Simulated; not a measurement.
# Simulated STM of Pd(511), part 2 of 2

What would an STM show on Pd(511) at several biases?

Plane-wave DFT, PBE-D3(BJ), built-in PAW (the session's first sound run).

So far, work function, upper face (eV): step 2 (relaxing the slab) 5.00; step 3 (images and spectra) 5.01.

## Step 4: Another functional: hamiltonian.xc = "r2scan"

This step: plane-wave DFT, r2SCAN, built-in PAW; Tersoff-Hamann images, but for the change named below.

The geometry is kept and the functional is r2SCAN; other changes against the main runs: but for the change named below files, cutoff 420 → 500 and no dispersion term, which doesn't act on the electrons.

input.yaml reads:

```yaml
crystal:
  lattice:
    - [2.75064538, 0.0, 0.0]
    - [-1.37532269, 7.14638632, 0.0]
    - [0.0, 0.0, 24.4863084905]
  atoms:
    - { symbol: Pd, position: [0.555555555, 0.11111111, 0.3471327662] }
    - { symbol: Pd, position: [0.74074074, 0.48148148, 0.3777062129] }
    - { symbol: Pd, position: [0.925925925, 0.85185185, 0.4082796597] }
    - { symbol: Pd, position: [0.1111504111, 0.2226629533, 0.4393293644] }
    - { symbol: Pd, position: [0.2979960678, 0.5952288183, 0.4693340656] }
    - { symbol: Pd, position: [0.4841703612, 0.9674720236, 0.5016053182] }
    - { symbol: Pd, position: [0.6675443454, 0.3342028295, 0.5313864183] }
    - { symbol: Pd, position: [0.8544046378, 0.7067132034, 0.5602768121] }
    - { symbol: Pd, position: [0.0429733282, 0.084299635, 0.5962766156] }
    - { symbol: Pd, position: [0.2251703197, 0.4485803068, 0.6232561596] }
    - { symbol: Pd, position: [0.4075044514, 0.8129025099, 0.6509239334] }
kpoints:
  mp_grid: { grid: [22, 8, 1] }
hamiltonian:
  xc: r2scan
scf:
  occupations: { method: fermi_dirac, width: 0.05 }
  convergence: { dr2_threshold: 1.0e-09 }
  n_extra_bands: 23
efield:
  axis: 3
  dipole_correction: true
  ramp_position: 0.97
  ramp_width: 0.06
output:
  band_densities: [{ e_range: [-0.7, 0] }, { e_range: [0, 0.7] }]
  write_potential: true
  write_density: true
  volumetric_format: npy
```

Launch:

```bash
$ dft run input.yaml --threads 4 --pin off --max-ram 6144MiB --backend cpu --events-out ev --progress --plain --runs-dir out
```

The job ended after 11 min (4 threads of AMD EPYC 7R43, shared host; peak memory 5.2 GiB; 41 min of CPU time).

Numbers from this step:

```yaml
energy_at_zero_smearing: -76838.6412 eV
work_function_upper_face: 4.997 eV
work_function_lower_face: 4.953 eV
dipole_along_the_normal: -0.004737 e·Å
decay_constant_at_minus_0p7_v: 1.276 Å⁻¹
decay_constant_at_plus_0p7_v: 1.189 Å⁻¹
step_between_the_vacuum_levels: 0.04360 eV
```

Tip height over the top atom over a1 and a2. Constant current at the density 1.081e-04 e/Å^3, sample bias -0.7 V.

Ten even steps from '_' (2.45 Å) to '@' (3.31 Å):
```
####################%%%%%%%%####################
%%%%%%%%%%%%%%%%%%%%%%%%%%%%%%%%%%%%%%%%%%%%%%%%
%%%%%%%%@@@@@@@@@@@@@@@@@@@@@@@@@@@@%%%%%%%%%%%%
@@@@@@@@@@@@@@@@@@@@@@@@@@@@@@@@@@@@@@@@@@@@@@@@
@@@@@@@@@@@@@@@@@@@@@@@@@@@@@@@@@@@@@@@@@@@@@@@@
@@@@@@@@@@@@@@@@@@@@@@@@@@@@@@@@@@@@@@@@@@@@@@@@
@@@@@@@@@@@@@@@@@@@@@@@@@@@@@@@@@@@@@@%%%%%%%%%%
%%%%%%%%%%%%@@@@@@@@@@@@%%%%%%%%%%%%%%%%%%%%%%%%
##%%%%%%%%%%%%%%%%%%%%%%%%%%%%%%################
####################################********####
************************************************
++++++++++++++++++++++++++++++++++++++++++++++++
================================================
--======================------------------------
------------------------------------------------
::------------------::::::::::::::::::::::::::::
::::::::::::::::::::::::::::::........::::::::::
......::::::....................................
......................____________________......
________________________________________________
________________________________________________
________________________________________________
______________..............................____
::::::::::::::::::::::::::::::::::::::::::::::::
--------------------==============--------------
==========++++++++++++++++++++++++++++++++======
************************************************
```
Columns: a1 from 0 to 0.958; rows upwards: a2 from 0 to 0.963.

Tip height over the top atom over a1 and a2. Constant current at the density 9.807e-05 e/Å^3, sample bias +0.7 V.

Ten even steps from '0' (2.49 Å) to '9' (3.29 Å):
```
777777777777777777777777
888888888888888888888888
999999999999999999999999
999999999999999999999999
999999999999999999999999
999999999999999999999999
999999999999999999999999
889999999999999988888888
888888888888888888888888
777777777777777777777777
666666666666666666666666
555555555555555555555555
444455555444444444444444
344444444444333333333333
333333333333333222223333
222222222222222222222222
111111111111111111111111
111111111110000000000011
000000000000000000000000
000000000000000000000000
000000000000000000000000
000000000000000000000000
111111111111111111111111
222222222222222222222222
333333334444444444433333
555555555555555555555555
666666666666666666666666
```
Columns: a1 from 0 to 0.958; rows upwards: a2 from 0 to 0.963.

The work function comes to 5.00 eV, -0.01 eV from the first level.

## Step 5: Another functional: hamiltonian.xc = "lda"

This step: plane-wave DFT, LDA, built-in PAW; Tersoff-Hamann images, but for the change named below.

The geometry is kept and the functional is LDA; other changes against the main runs: but for the change named below files and no dispersion term, which doesn't act on the electrons.

input.yaml: that of step 4 with these lines changed.

```diff
@@ -20,3 +20,3 @@
 hamiltonian:
-  xc: r2scan
+  xc: lda
 scf:
```

Elapsed: 4.5 min, on 4 threads; peak memory 5.2 GiB.

Numbers from this step:

```yaml
energy_at_zero_smearing: -75284.6077 eV
work_function_upper_face: 5.420 eV
work_function_lower_face: 5.379 eV
dipole_along_the_normal: -0.004519 e·Å
decay_constant_at_minus_0p7_v: 1.315 Å⁻¹
decay_constant_at_plus_0p7_v: 1.228 Å⁻¹
step_between_the_vacuum_levels: 0.04160 eV
```

Tip height over the top atom over a1 and a2. Constant current at the density 1.104e-04 e/Å^3, sample bias -0.7 V.

Values in Å, 12 rows by 16 columns, each cell a mean:
```
3.13 3.13 3.14 3.15 3.17 3.18 3.19 3.19 3.19 3.19 3.18 3.17 3.15 3.14 3.13 3.13
3.24 3.25 3.26 3.27 3.28 3.29 3.30 3.30 3.30 3.29 3.28 3.27 3.25 3.24 3.24 3.24
3.25 3.26 3.27 3.29 3.30 3.30 3.30 3.30 3.30 3.29 3.28 3.26 3.25 3.25 3.24 3.24
3.17 3.18 3.19 3.20 3.21 3.21 3.21 3.21 3.20 3.19 3.18 3.17 3.16 3.15 3.15 3.16
3.01 3.02 3.04 3.04 3.05 3.05 3.05 3.04 3.03 3.02 3.01 3.00 2.99 2.99 2.99 3.00
2.84 2.86 2.87 2.87 2.88 2.87 2.87 2.86 2.84 2.83 2.82 2.81 2.81 2.81 2.82 2.83
2.72 2.74 2.74 2.75 2.75 2.74 2.73 2.72 2.71 2.69 2.69 2.68 2.68 2.69 2.70 2.71
2.62 2.63 2.63 2.64 2.63 2.62 2.61 2.60 2.59 2.58 2.57 2.57 2.57 2.58 2.59 2.61
2.50 2.50 2.51 2.50 2.50 2.49 2.48 2.47 2.46 2.45 2.45 2.45 2.46 2.47 2.48 2.49
2.45 2.45 2.45 2.45 2.45 2.45 2.44 2.44 2.44 2.44 2.44 2.44 2.44 2.44 2.45 2.45
2.62 2.62 2.62 2.63 2.64 2.65 2.66 2.67 2.67 2.67 2.67 2.66 2.65 2.64 2.63 2.63
2.90 2.91 2.91 2.92 2.94 2.95 2.96 2.97 2.97 2.97 2.96 2.96 2.94 2.93 2.92 2.91
```
Columns: a1 from 0 to 0.95; rows upwards: a2 from 0 to 0.96.

Tip height over the top atom over a1 and a2. Constant current at the density 8.905e-05 e/Å^3, sample bias +0.7 V.

Ten even steps from '0' (2.44 Å) to '9' (3.31 Å):
```
77777778888887777777
88888888888888888888
99999999999999999999
99999999999999999999
99999999999999999999
99999999999999999999
99999999999999999999
88888888888888888888
77777788777777777777
66677777776666666666
55566666665555555555
44555555544444444444
34444444443333333333
33333333333322222333
22222222222222222222
11111111111111111111
11111111100000000001
00000000000000000000
00000000000000000000
00000000000000000000
00000011111111111100
22222222222222222222
33333333334443333333
55555555555555555555
66666666666666666666
```
Columns: a1 from 0 to 0.95; rows upwards: a2 from 0 to 0.96.

The work function comes to 5.42 eV, +0.41 eV from the first level.

## Step 6: The same run with other settings

This step: plane-wave DFT, PBE-D3(BJ), built-in PAW; Tersoff-Hamann images.

A run with a changed input: it repeats the earlier run that gave the images with kpoints.mp_grid.grid from [22, 8, 1] to [6, 2, 1]; its output block differs too.

input.yaml: that of step 5 with these lines changed.

```diff
@@ -18,5 +18,6 @@
 kpoints:
-  mp_grid: { grid: [22, 8, 1] }
+  mp_grid: { grid: [6, 2, 1] }
 hamiltonian:
-  xc: lda
+  xc: pbe
+  dispersion: d3bj
 scf:
```

The job ended after 21 s (4 threads; peak memory 1.5 GiB; 76 s of CPU time).

| quantity | this run | earlier run | difference |
| --- | --- | --- | --- |
| work function, upper face (eV) | 5.038 | 5.011 | 0.027 |
| work function, lower face (eV) | 5.003 | 4.972 | 0.031 |
| dipole along the normal (e·Å) | -0.003869 | -0.004306 | 4.4e-4 |
| decay constant at -0.7 V (Å⁻¹) | 1.264 | 1.259 | 0.0043 |
| corrugation at -0.7 V, setpoint from 3 Å (Å) | 0.9214 | 0.9229 | -0.0015 |
| decay constant at +0.7 V (Å⁻¹) | 1.188 | 1.168 | 0.020 |
| corrugation at +0.7 V, setpoint from 3 Å (Å) | 0.8632 | 0.8974 | -0.034 |

What moves beyond 0.01 in its unit (for the dipole 0.5 % and 5e-5 e·Å, for corrugations under 0.1 Å a tenth of their size): dipole along the normal (+0.000438 e·Å), corrugation at +0.7 V, setpoint from 3 Å (-0.0342 Å), work function, lower face (+0.0309 eV), work function, upper face (+0.0268 eV) and decay constant at +0.7 V (+0.0202 Å⁻¹).

The change shows in the results, which are not taken further.

## Step 7: Varying the input

Another changed input: it repeats the earlier run that gave the images with kpoints.mp_grid.grid from [22, 8, 1] to [7, 3, 1]; its output block differs too.

input.yaml: that of step 6 with these lines changed.

```diff
@@ -18,3 +18,3 @@
 kpoints:
-  mp_grid: { grid: [6, 2, 1] }
+  mp_grid: { grid: [7, 3, 1] }
 hamiltonian:
```

Wall time 34 s (4 threads); peak memory 1.7 GiB; 2.2 min of CPU time.

| quantity | this run | earlier run | difference |
| --- | --- | --- | --- |
| work function, upper face (eV) | 4.968 | 5.011 | -0.043 |
| work function, lower face (eV) | 4.926 | 4.972 | -0.045 |
| dipole along the normal (e·Å) | -0.004572 | -0.004306 | -2.7e-4 |
| decay constant at -0.7 V (Å⁻¹) | 1.273 | 1.259 | 0.013 |
| corrugation at -0.7 V, setpoint from 3 Å (Å) | 0.9277 | 0.9229 | 0.0049 |
| decay constant at +0.7 V (Å⁻¹) | 1.170 | 1.168 | 0.0023 |
| corrugation at +0.7 V, setpoint from 3 Å (Å) | 0.8460 | 0.8974 | -0.051 |

What moves beyond 0.01 in its unit (for the dipole 0.5 % and 5e-5 e·Å, for corrugations under 0.1 Å a tenth of their size): dipole along the normal (-0.000265 e·Å), corrugation at +0.7 V, setpoint from 3 Å (-0.0514 Å), work function, lower face (-0.0453 eV), work function, upper face (-0.0429 eV) and decay constant at -0.7 V (+0.0133 Å⁻¹).

The change shows in the results, which are not taken further.

## Step 8: Summary of results

* work function: 5.01 eV
* filled states, sample bias -0.2 V, setpoint the mean density at 3 Å: corrugation 1.0 Å, highest over Pd
* filled states, sample bias -0.2 V, setpoint the mean density at 5 Å: corrugation 0.65 Å, highest over Pd
* filled states, sample bias -0.7 V, setpoint the mean density at 3 Å: corrugation 0.92 Å, highest over Pd
* filled states, sample bias -0.7 V, setpoint the mean density at 5 Å: corrugation 0.55 Å, highest over Pd
* filled states, sample bias -1.5 V, setpoint the mean density at 3 Å: corrugation 0.92 Å, highest over Pd
* filled states, sample bias -1.5 V, setpoint the mean density at 5 Å: corrugation 0.56 Å, highest over Pd
* empty states, sample bias +0.2 V, setpoint the mean density at 3 Å: corrugation 0.91 Å, highest over Pd
* empty states, sample bias +0.2 V, setpoint the mean density at 5 Å: corrugation 0.59 Å, highest over Pd
* empty states, sample bias +0.7 V, setpoint the mean density at 3 Å: corrugation 0.90 Å, highest over Pd
* empty states, sample bias +0.7 V, setpoint the mean density at 5 Å: corrugation 0.61 Å, highest over Pd
* empty states, sample bias +1.5 V, setpoint the mean density at 3 Å: corrugation 0.88 Å, highest over Pd
* empty states, sample bias +1.5 V, setpoint the mean density at 5 Å: corrugation 0.52 Å, highest over Pd

The bright spots lie over Pd in the filled states and over Pd in the empty states, with corrugations from 0.52 to 1.0 Å. Between 3 and 5 Å the density falls as exp(−2κz) with κ from 1.07 to 1.29 Å⁻¹, so the current drops by a factor of 8.5 to 13 per ångström. On this stepped face the corrugation is mostly the profile of the step. The Tersoff-Hamann model takes an s-wave tip and leaves out forces between tip and sample. The in-plane cell was held at the value typed in, not relaxed. Spin-orbit coupling is left out, which matters for the bands of elements this heavy.

[Logs are printed without paths, hosts, clocks, repeated set-up lines and the standing remarks that a program may print on its own settings, such as how far it seeks lower states.]

[Hosts, paths, dates, database ids (printed as entryN), source tags and the programs' standing remarks are cut or masked in the printed files.]
